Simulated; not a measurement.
# NiI2 monolayer: trends of the computed U, part 2 of 3

Wanted: U for Ni in NiI2 monolayer without fitting to experiment, with its cost and its spread between recipes.

functionals named at each step; plane waves, U on orthogonalised atomic orbitals unless named otherwise, collinear spin, no spin–orbit coupling.

So far, computed U (eV): step 3 (LDA, q-mesh 2×2×1, LDA+U(LR)) 6.19; step 4 (PBE, q-mesh 2×2×1, 0.25 holes a magnetic atom, PBE+U(LR)) 5.80; step 5 (PBEsol, q-mesh 2×2×1, PBEsol+U(LR)) 5.74; step 6 (PBE, q-mesh 2×2×1, strain in the plane to area × 1.08, PBE+U(LR)) 5.36.

### Step 7. PBE, q-mesh 2×2×1, from U = 6 eV

Level of this step: PBE with U on Ni d by linear response, ortho-atomic projectors.

The response is now measured on a state that already has a U. Where the value that comes out equals the one put in, U is self-consistent.

input.yaml

```yaml
crystal:
  lattice:
    - [3.892000074, 0.0, 0.0]
    - [-1.946000037, 3.370570936, 0.0]
    - [0.0, 0.0, 18.272333]
  atoms:
    - { symbol: Ni, position: [0.0, 0.0, 0.5], spin: 1.6 }
    - { symbol: I, position: [0.666666667, 0.333333333, 0.589543] }
    - { symbol: I, position: [0.333333333, 0.666666667, 0.410457] }
magnetization:
  spin_polarized: true
kpoints:
  mp_grid: { grid: [6, 6, 1] }
hamiltonian:
  xc: pbe
  hubbard:
    sites: [{ species: Ni, l: d, u_eff: linear-response, starting_u: 6.0 }]
    projectors: ortho-atomic
    lr: { qmesh: [2, 2, 1] }
scf:
  occupations: { method: fermi_dirac, width: 0.05 }
output:
  eigenvalues: true
```

Launch:

```console
$ dft run input.yaml --threads 4 --pin off --max-ram 8192MiB --backend cpu --events-out ev --progress --plain --runs-dir out
```

Numbers of over 12 decimals in the logs are rounded to 6 here.

The program printed:

```text
[...]
LR-U cycle 1: input U_eff = [6.000] eV
Crystal: 3 atoms, lattice volume = 239.701 Å³
Basis set: ecut = 420 eV, 4741 PW (Γ)
Bands: 33, of which v1, the nominal top of the filled ones, is band 26 counted from 1 (25 counted from 0)
Symmetry: 12 space group operations
[...]
k-points: 7 of 36
[...]
Starting moments: Σ|m| = 1.6 μB on 1 of 3 sites
[...]
k-point 1 ↑: bands = [... 22 lower, -2.2941, -2.0034, -1.6566, -1.3988, -0.7043, 3.8165, 4.4578, 4.8208, ... 3 higher]
  k-point 2 ↑: bands = [... 22 lower, -3.8669, -2.8739, -2.0869, -1.6141, -0.9373, 2.8009, 4.6637, 5.1744, ... 3 higher]
  k-point 6 ↓: bands = [... 22 lower, -3.4023, -2.5019, -2.5019, 0.5624, 0.5624, 3.2519, 5.6007, 5.6007, ... 3 higher]
Occupation matrices written to <dir>
[key lines of the parts left out:]
SCF converged after 17 iterations
Magnetization: 2.0000 μB (27.0000 up, 25.0000 down)
Free energy (F): -20864.586958 eV
Fermi energy:    -0.120499 eV
```

Wall time 33 s (4 threads of Arm Neoverse V1, shared host); peak memory 0.85 GiB.

Bare and screened response, and U:

| site | electrons | χ₀ (1/eV) | χ (1/eV) | U (eV) |
| --- | --- | --- | --- | --- |
| Ni1 | 8.490 | -0.2419 | -0.1097 | 4.98 |

For Ni1 the on-site elements alone give 1/χ₀ − 1/χ = 4.98 eV, the inverses of the full matrices 4.98 eV, and the program reports 4.98 eV. The state, moments and gap printed next belong to the closing SCF at this U.

This step gave:

| Quantity | Value |
| --- | --- |
| magnetization | 2 μB |
| final state | ferromagnetic |
| largest moment | 1.482 μB |

U on Ni is 4.98 eV. No earlier run differs from this one in a single respect, so no shift is read off.

### Step 8. PBE, q-mesh 2×2×1, 0.25 electrons a magnetic atom

Added charge changes the screening, and the filling of the shell where it goes there.

input.yaml, the sections that differ from step 7:

```yaml
total_charge: -0.25
hamiltonian:
  xc: pbe
  hubbard:
    sites: [{ species: Ni, l: d, u_eff: linear-response }]
    projectors: ortho-atomic
    lr: { qmesh: [2, 2, 1] }
scf:
  occupations: { method: fermi_dirac, width: 0.1 }
# crystal, magnetization, kpoints, output: as in step 7
```

The program printed:

```text
[...]
LR-U cycle 1: input U_eff = [0.000] eV
Crystal: 3 atoms, lattice volume = 239.701 Å³
Basis set: ecut = 420 eV, 4741 PW (Γ)
Bands: 33, of which v1, the nominal top of the filled ones, is band 26 counted from 1 (25 counted from 0)
Symmetry: 12 space group operations
[...]
k-points: 7 of 36
[...]
Starting moments: Σ|m| = 1.6 μB on 1 of 3 sites
[...]
k-point 0 ↑: bands = [... 22 lower, -0.7613, 0.6957, 0.6997, 1.0599, 1.1225, 3.1289, 3.9265, 4.2741, ... 3 higher]
  k-point 1 ↑: bands = [... 22 lower, -0.6754, -0.4448, -0.0034, 0.2798, 0.9993, 3.5130, 4.2662, 4.8428, ... 3 higher]
  k-point 2 ↑: bands = [... 22 lower, -2.1780, -1.2683, -0.4095, -0.0491, 0.7707, 4.4336, 4.6204, 5.2801, ... 3 higher]
  k-point 12 ↓: bands = [... 22 lower, -1.0914, -0.6022, -0.1368, 1.8351, 3.7079, 4.1014, 6.0147, 6.3582, ... 3 higher]
Occupation matrices written to <dir>
[key lines of the parts left out:]
SCF converged after 2 iterations
Magnetization: 1.7483 μB (26.9991 up, 25.2509 down)
Free energy (F): -20864.145629 eV
Fermi energy:    1.588413 eV
```

Wall time 68 s (4 threads); peak memory 1.1 GiB.

Bare and screened response, and U:

| site | electrons | χ₀ (1/eV) | χ (1/eV) | U (eV) |
| --- | --- | --- | --- | --- |
| Ni1 | 8.755 | -0.9667 | -0.1409 | 5.97 |

For Ni1 the on-site elements alone give 1/χ₀ − 1/χ = 6.06 eV, the inverses of the full matrices 5.70 eV, and the program reports 5.97 eV, after an interpolation towards a dense mesh that it makes on unshifted meshes and on single cells of several shells. The state, moments and gap printed next belong to the closing SCF at this U.

This step gave:

```
magnetization  : 1.748 μB
final state    : ferromagnetic
largest moment : 1.348 μB
```

U on Ni is 5.97 eV here against 5.80 eV (+3 %) in the run that differs in the filling alone (PBE, q-mesh 2×2×1, 0.25 holes a magnetic atom), at 2.0 times its CPU time.

### Step 9. PBE, q-mesh 2×2×1, strain in the plane to area × 1.04

A change of volume alters both the overlap and the screening, so U need not stay put.

The cell differs from that of the last finished run.

input.yaml, the sections that differ from step 8:

```yaml
crystal:
  lattice:
    - [3.9690768648, 0.0, 0.0]
    - [-1.9845384324, 3.4373213949, 0.0]
    - [0.0, 0.0, 18.272333]
  atoms:
    - { symbol: Ni, position: [0.0, 0.0, 0.5], spin: 1.6 }
    - { symbol: I, position: [0.666666667, 0.333333333, 0.589543] }
    - { symbol: I, position: [0.333333333, 0.666666667, 0.410457] }
scf:
  occupations: { method: fermi_dirac, width: 0.05 }
# magnetization, kpoints, hamiltonian, output: as in step 8
# total_charge: removed
```

The program printed:

```text
[...]
LR-U cycle 1: input U_eff = [0.000] eV
Crystal: 3 atoms, lattice volume = 249.289 Å³
Basis set: ecut = 420 eV, 4933 PW (Γ)
Bands: 33, of which v1, the nominal top of the filled ones, is band 26 counted from 1 (25 counted from 0)
Symmetry: 12 space group operations
[...]
k-points: 7 of 36
[...]
Starting moments: Σ|m| = 1.6 μB on 1 of 3 sites
[...]
k-point 1 ↑: bands = [... 22 lower, -2.5544, -2.1528, -1.9446, -1.7276, -1.0677, 3.3535, 4.1807, 4.6281, ... 3 higher]
  k-point 2 ↑: bands = [... 22 lower, -4.0345, -3.0179, -2.3658, -1.8461, -1.2697, 2.4300, 4.3816, 4.9488, ... 3 higher]
  k-point 6 ↓: bands = [... 22 lower, -3.5559, -2.6280, -2.6280, 0.3482, 0.3482, 2.9298, 5.3670, 5.3670, ... 3 higher]
Occupation matrices written to <dir>
[key lines of the parts left out:]
SCF converged after 26 iterations
Magnetization: 2.0000 μB (27.0000 up, 25.0000 down)
Free energy (F): -20864.515566 eV
Fermi energy:    -0.414736 eV
```

It took 33 s on 4 threads; peak memory 0.87 GiB; 2.1 min of CPU time.

The response of each shell:

| site | electrons | χ₀ (1/eV) | χ (1/eV) | U (eV) |
| --- | --- | --- | --- | --- |
| Ni1 | 8.682 | -0.3968 | -0.1260 | 5.41 |

For Ni1 the on-site elements alone give 1/χ₀ − 1/χ = 5.41 eV, the inverses of the full matrices 5.40 eV, and the program reports 5.41 eV, after an interpolation towards a dense mesh that it makes on unshifted meshes and on single cells of several shells. The state, moments and gap printed next belong to the closing SCF at this U.

Numbers from this step:

```yaml
magnetization: 2 μB
final_state: ferromagnetic
largest_moment: 1.527 μB
```

U on Ni is 5.41 eV here against 5.36 eV (+0.9 %) in the run that differs in the volume alone (PBE, q-mesh 2×2×1, strain in the plane to area × 1.08), at 0.98 times its CPU time.

### Step 10. PBE, q-mesh 2×2×1, from U = 3 eV

The response is now measured on a state that already has a U. Where the value that comes out equals the one put in, U is self-consistent.

input.yaml, the sections that differ from step 9:

```yaml
crystal:
  lattice:
    - [3.892000074, 0.0, 0.0]
    - [-1.946000037, 3.370570936, 0.0]
    - [0.0, 0.0, 18.272333]
  atoms:
    - { symbol: Ni, position: [0.0, 0.0, 0.5], spin: 1.6 }
    - { symbol: I, position: [0.666666667, 0.333333333, 0.589543] }
    - { symbol: I, position: [0.333333333, 0.666666667, 0.410457] }
hamiltonian:
  xc: pbe
  hubbard:
    sites: [{ species: Ni, l: d, u_eff: linear-response, starting_u: 3.0 }]
    projectors: ortho-atomic
    lr: { qmesh: [2, 2, 1] }
# magnetization, kpoints, scf, output: as in step 9
```

The program printed:

```text
[...]
LR-U cycle 1: input U_eff = [3.000] eV
Crystal: 3 atoms, lattice volume = 239.701 Å³
Basis set: ecut = 420 eV, 4741 PW (Γ)
Bands: 33, of which v1, the nominal top of the filled ones, is band 26 counted from 1 (25 counted from 0)
Symmetry: 12 space group operations
[...]
k-points: 7 of 36
[...]
Starting moments: Σ|m| = 1.6 μB on 1 of 3 sites
[...]
k-point 1 ↑: bands = [... 22 lower, -2.3033, -2.0030, -1.6658, -1.4022, -0.7103, 3.8090, 4.4537, 4.8225, ... 3 higher]
  k-point 2 ↑: bands = [... 22 lower, -3.8872, -2.8817, -2.0902, -1.6225, -0.9451, 2.7890, 4.6602, 5.1709, ... 3 higher]
  k-point 6 ↓: bands = [... 22 lower, -3.4485, -2.4948, -2.4948, 0.5909, 0.5909, 3.2414, 5.5955, 5.5955, ... 3 higher]
Occupation matrices written to <dir>
[key lines of the parts left out:]
SCF converged after 17 iterations
Magnetization: 2.0000 μB (27.0000 up, 25.0000 down)
Free energy (F): -20864.537267 eV
Fermi energy:    -0.110351 eV
```

Wall time 33 s (4 threads); peak memory 0.85 GiB; 2.1 min of CPU time.

Bare and screened response, and U:

| site | electrons | χ₀ (1/eV) | χ (1/eV) | U (eV) |
| --- | --- | --- | --- | --- |
| Ni1 | 8.613 | -0.3026 | -0.1175 | 5.20 |

For Ni1 the on-site elements alone give 1/χ₀ − 1/χ = 5.21 eV, the inverses of the full matrices 5.20 eV, and the program reports 5.20 eV. The state, moments and gap printed next belong to the closing SCF at this U.

Read from the output:

| Item | Value |
| --- | --- |
| magnetization | 2 μB |
| final state | ferromagnetic |
| largest moment | 1.493 μB |

U on Ni is 5.20 eV here against 4.98 eV (+5 %) in the run that differs in the starting U alone (PBE, q-mesh 2×2×1, from U = 6 eV), at 1.0 times its CPU time.

### Step 11. r²SCAN, q-mesh 2×2×1

U mends what the functional lacks, so it depends on the functional.

input.yaml, as its differences from that of step 10:

```diff
@@ -14,5 +14,5 @@
 hamiltonian:
-  xc: pbe
+  xc: r2scan
   hubbard:
-    sites: [{ species: Ni, l: d, u_eff: linear-response, starting_u: 3.0 }]
+    sites: [{ species: Ni, l: d, u_eff: linear-response }]
     projectors: ortho-atomic
```

The program printed:

```text
Error: hamiltonian.hubbard.lr.qmesh with hamiltonian.xc: <meta-GGA that reads τ> with magnetization.spin_polarized: true — the response kernel under a τ-dependent (meta-GGA) functional is the unpolarised one; omit hamiltonian.hubbard.lr.qmesh, so that shifted SCFs measure the parameters on one cell, or on those of lr_supercell where it is served
```

It took 0.02 s on 4 threads; peak memory 0.031 GiB.

The input was rejected at the start.

The program's message: “Error: hamiltonian.hubbard.lr.qmesh with hamiltonian.xc: <meta-GGA that reads τ> with magnetization.spin_polarized: true — the response kernel under a τ-dependent (meta-GGA) functional is the unpolari …”

### Step 12. PBE, q-mesh 2×2×1, from U = 4.5 eV

The response is now measured on a state that already has a U. Where the value that comes out equals the one put in, U is self-consistent.

input.yaml, as its differences from that of step 11:

```diff
@@ -14,5 +14,5 @@
 hamiltonian:
-  xc: r2scan
+  xc: pbe
   hubbard:
-    sites: [{ species: Ni, l: d, u_eff: linear-response }]
+    sites: [{ species: Ni, l: d, u_eff: linear-response, starting_u: 4.5 }]
     projectors: ortho-atomic
```

The program printed:

```text
[...]
LR-U cycle 1: input U_eff = [4.500] eV
Crystal: 3 atoms, lattice volume = 239.701 Å³
Basis set: ecut = 420 eV, 4741 PW (Γ)
Bands: 33, of which v1, the nominal top of the filled ones, is band 26 counted from 1 (25 counted from 0)
Symmetry: 12 space group operations
[...]
k-points: 7 of 36
[...]
Starting moments: Σ|m| = 1.6 μB on 1 of 3 sites
[...]
k-point 1 ↑: bands = [... 22 lower, -2.2992, -2.0032, -1.6617, -1.4007, -0.7077, 3.8125, 4.4556, 4.8217, ... 3 higher]
  k-point 2 ↑: bands = [... 22 lower, -3.8782, -2.8782, -2.0887, -1.6188, -0.9416, 2.7945, 4.6618, 5.1725, ... 3 higher]
  k-point 6 ↓: bands = [... 22 lower, -3.4280, -2.4981, -2.4981, 0.5776, 0.5776, 3.2462, 5.5979, 5.5979, ... 3 higher]
Occupation matrices written to <dir>
[key lines of the parts left out:]
SCF converged after 17 iterations
Magnetization: 2.0000 μB (27.0000 up, 25.0000 down)
Free energy (F): -20864.559864 eV
Fermi energy:    -0.115156 eV
```

Elapsed: 32 s, on 4 threads; peak memory 0.85 GiB.

Bare and screened response, and U:

| site | electrons | χ₀ (1/eV) | χ (1/eV) | U (eV) |
| --- | --- | --- | --- | --- |
| Ni1 | 8.557 | -0.2748 | -0.1144 | 5.10 |

For Ni1 the on-site elements alone give 1/χ₀ − 1/χ = 5.10 eV, the inverses of the full matrices 5.10 eV, and the program reports 5.10 eV. The state, moments and gap printed next belong to the closing SCF at this U.

Numbers from this step:

```
magnetization  : 2 μB
final state    : ferromagnetic
largest moment : 1.488 μB
```

U on Ni is 5.10 eV here against 5.20 eV (-2 %) in the run that differs in the starting U alone (PBE, q-mesh 2×2×1, from U = 3 eV), at 0.99 times its CPU time.

### Step 13. PBE, q-mesh 2×2×1

A mesh of wavevectors stands for a supercell in which the shifted site is farther from its images.

input.yaml, as its differences from that of step 12:

```diff
@@ -16,3 +16,3 @@
   hubbard:
-    sites: [{ species: Ni, l: d, u_eff: linear-response, starting_u: 4.5 }]
+    sites: [{ species: Ni, l: d, u_eff: linear-response }]
     projectors: ortho-atomic
```

The program printed:

```text
[...]
LR-U cycle 1: input U_eff = [0.000] eV
Crystal: 3 atoms, lattice volume = 239.701 Å³
Basis set: ecut = 420 eV, 4741 PW (Γ)
Bands: 33, of which v1, the nominal top of the filled ones, is band 26 counted from 1 (25 counted from 0)
Symmetry: 12 space group operations
[...]
k-points: 7 of 36
[...]
Starting moments: Σ|m| = 1.6 μB on 1 of 3 sites
[...]
k-point 1 ↑: bands = [... 22 lower, -2.3134, -2.0025, -1.6758, -1.4059, -0.7168, 3.8000, 4.4489, 4.8245, ... 3 higher]
  k-point 2 ↑: bands = [... 22 lower, -3.9080, -2.8900, -2.0937, -1.6315, -0.9535, 2.7748, 4.6562, 5.1666, ... 3 higher]
  k-point 6 ↓: bands = [... 22 lower, -3.4749, -2.4861, -2.4861, 0.6258, 0.6258, 3.2288, 5.5893, 5.5893, ... 3 higher]
Occupation matrices written to <dir>
[key lines of the parts left out:]
SCF converged after 17 iterations
Magnetization: 2.0000 μB (27.0000 up, 25.0000 down)
Free energy (F): -20864.480434 eV
Fermi energy:    -0.097375 eV
```

Wall time 32 s (4 threads); peak memory 0.85 GiB; 2 min of CPU time.

Bare and screened response, and U:

| site | electrons | χ₀ (1/eV) | χ (1/eV) | U (eV) |
| --- | --- | --- | --- | --- |
| Ni1 | 8.695 | -0.4072 | -0.1260 | 5.47 |

For Ni1 the on-site elements alone give 1/χ₀ − 1/χ = 5.48 eV, the inverses of the full matrices 5.45 eV, and the program reports 5.47 eV, after an interpolation towards a dense mesh that it makes on unshifted meshes and on single cells of several shells. The state, moments and gap printed next belong to the closing SCF at this U.

This step gave:

| Item | Value |
| --- | --- |
| magnetization | 2 μB |
| final state | ferromagnetic |
| largest moment | 1.506 μB |

U on Ni is 5.47 eV here against 5.10 eV (+7 %) in the run that differs in the starting U alone (PBE, q-mesh 2×2×1, from U = 4.5 eV), at 0.98 times its CPU time.

### Step 14. PBE, q-mesh 2×2×1, from U = 1.5 eV

The response is now measured on a state that already has a U. Where the value that comes out equals the one put in, U is self-consistent.

input.yaml, as its differences from that of step 13:

```diff
@@ -16,3 +16,3 @@
   hubbard:
-    sites: [{ species: Ni, l: d, u_eff: linear-response }]
+    sites: [{ species: Ni, l: d, u_eff: linear-response, starting_u: 1.5 }]
     projectors: ortho-atomic
```

The program printed:

```text
[...]
LR-U cycle 1: input U_eff = [1.500] eV
Crystal: 3 atoms, lattice volume = 239.701 Å³
Basis set: ecut = 420 eV, 4741 PW (Γ)
Bands: 33, of which v1, the nominal top of the filled ones, is band 26 counted from 1 (25 counted from 0)
Symmetry: 12 space group operations
[...]
k-points: 7 of 36
[...]
Starting moments: Σ|m| = 1.6 μB on 1 of 3 sites
[...]
k-point 1 ↑: bands = [... 22 lower, -2.3073, -2.0028, -1.6698, -1.4037, -0.7130, 3.8055, 4.4519, 4.8232, ... 3 higher]
  k-point 2 ↑: bands = [... 22 lower, -3.8957, -2.8850, -2.0915, -1.6262, -0.9485, 2.7835, 4.6587, 5.1692, ... 3 higher]
  k-point 6 ↓: bands = [... 22 lower, -3.4681, -2.4914, -2.4914, 0.6046, 0.6046, 3.2365, 5.5931, 5.5931, ... 3 higher]
Occupation matrices written to <dir>
[key lines of the parts left out:]
SCF converged after 17 iterations
Magnetization: 2.0000 μB (27.0000 up, 25.0000 down)
Free energy (F): -20864.514536 eV
Fermi energy:    -0.105324 eV
```

The job ended after 32 s (4 threads; peak memory 0.85 GiB).

Bare and screened response, and U:

| site | electrons | χ₀ (1/eV) | χ (1/eV) | U (eV) |
| --- | --- | --- | --- | --- |
| Ni1 | 8.658 | -0.3330 | -0.1203 | 5.31 |

For Ni1 the on-site elements alone give 1/χ₀ − 1/χ = 5.31 eV, the inverses of the full matrices 5.31 eV, and the program reports 5.31 eV. The state, moments and gap printed next belong to the closing SCF at this U.

Read from the output:

```yaml
magnetization: 2 μB
final_state: ferromagnetic
largest_moment: 1.499 μB
```

U on Ni is 5.31 eV here against 5.47 eV (-3 %) in the run that differs in the starting U alone (PBE, q-mesh 2×2×1), at 1.0 times its CPU time.

### Step 15. PBE, q-mesh 2×2×1, no spin

The response belongs to the state on which it is measured, so another spin state can give another U.

input.yaml

```yaml
crystal:
  lattice:
    - [3.892000074, 0.0, 0.0]
    - [-1.946000037, 3.370570936, 0.0]
    - [0.0, 0.0, 18.272333]
  atoms:
    - { symbol: Ni, position: [0.0, 0.0, 0.5] }
    - { symbol: I, position: [0.666666667, 0.333333333, 0.589543] }
    - { symbol: I, position: [0.333333333, 0.666666667, 0.410457] }
kpoints:
  mp_grid: { grid: [6, 6, 1] }
hamiltonian:
  xc: pbe
  hubbard:
    sites: [{ species: Ni, l: d, u_eff: linear-response }]
    projectors: ortho-atomic
    lr: { qmesh: [2, 2, 1] }
scf:
  occupations: { method: fermi_dirac, width: 0.05 }
output:
  eigenvalues: true
magnetization:
  spin_polarized: false
```

The program printed:

```text
[...]
LR-U cycle 1: input U_eff = [0.000] eV
Crystal: 3 atoms, lattice volume = 239.701 Å³
Basis set: ecut = 420 eV, 4741 PW (Γ)
Bands: 32, of which v1, the nominal top of the filled ones, is band 26 counted from 1 (25 counted from 0)
Symmetry: 12 space group operations
[...]
k-points: 7 of 36
[...]
k-point 0: bands = [... 22 lower, -2.2414, -0.9225, -0.9225, 0.1697, 0.1697, 3.4395, 4.4068, 4.7162, ... 2 higher]
  k-point 1: bands = [... 22 lower, -1.9963, -1.8764, -1.2124, -0.5991, 0.0466, 4.1049, 4.6638, 4.9506, ... 2 higher]
  k-point 2: bands = [... 22 lower, -2.7720, -2.4465, -1.8531, -0.5319, -0.0893, 3.4726, 4.8640, 5.3682, ... 2 higher]
  k-point 6: bands = [... 22 lower, -3.2836, -2.7930, -2.7930, -0.5845, -0.5845, 3.6656, 5.7276, 5.7276, ... 2 higher]
Occupation matrices written to <dir>
[key lines of the parts left out:]
SCF converged after 16 iterations
Free energy (F): -20862.168486 eV
Fermi energy:    -0.414556 eV
```

Elapsed: 15 s, on 4 threads; peak memory 0.66 GiB; 57 s of CPU time.

Site by site:

| site | electrons | χ₀ (1/eV) | χ (1/eV) | U (eV) |
| --- | --- | --- | --- | --- |
| Ni1 | 8.844 | -1.536 | -0.1134 | 8.08 |

For Ni1 the on-site elements alone give 1/χ₀ − 1/χ = 8.17 eV, the inverses of the full matrices 7.80 eV, and the program reports 8.08 eV, after an interpolation towards a dense mesh that it makes on unshifted meshes and on single cells of several shells. The state, moments and gap printed next belong to the closing SCF at this U.

Numbers from this step:

```yaml
magnetization: 0 μB
final_state: non-magnetic
```

U on Ni is 8.08 eV here against 5.47 eV (+48 %) in the run that differs in the spin state alone (PBE, q-mesh 2×2×1), at 0.47 times its CPU time.

Spin is switched off in this run, so a non-magnetic state is imposed, not found.

[end of part 2 of 3]

[Logs and program files are shortened in this print: banners, set-up blocks, solver, clock and traceback lines can be left out without a mark of their own.]

[Logs are printed without paths, hosts, clocks, repeated set-up lines and the standing remarks that a program may print on its own settings, such as how far it seeks lower states.]

[Hosts, paths, dates, database ids (printed as entryN), source tags and the programs' standing remarks are cut or masked in the printed files.]

[Where a cell is said to come from a database of computed structures, the database is the Materials Project.]
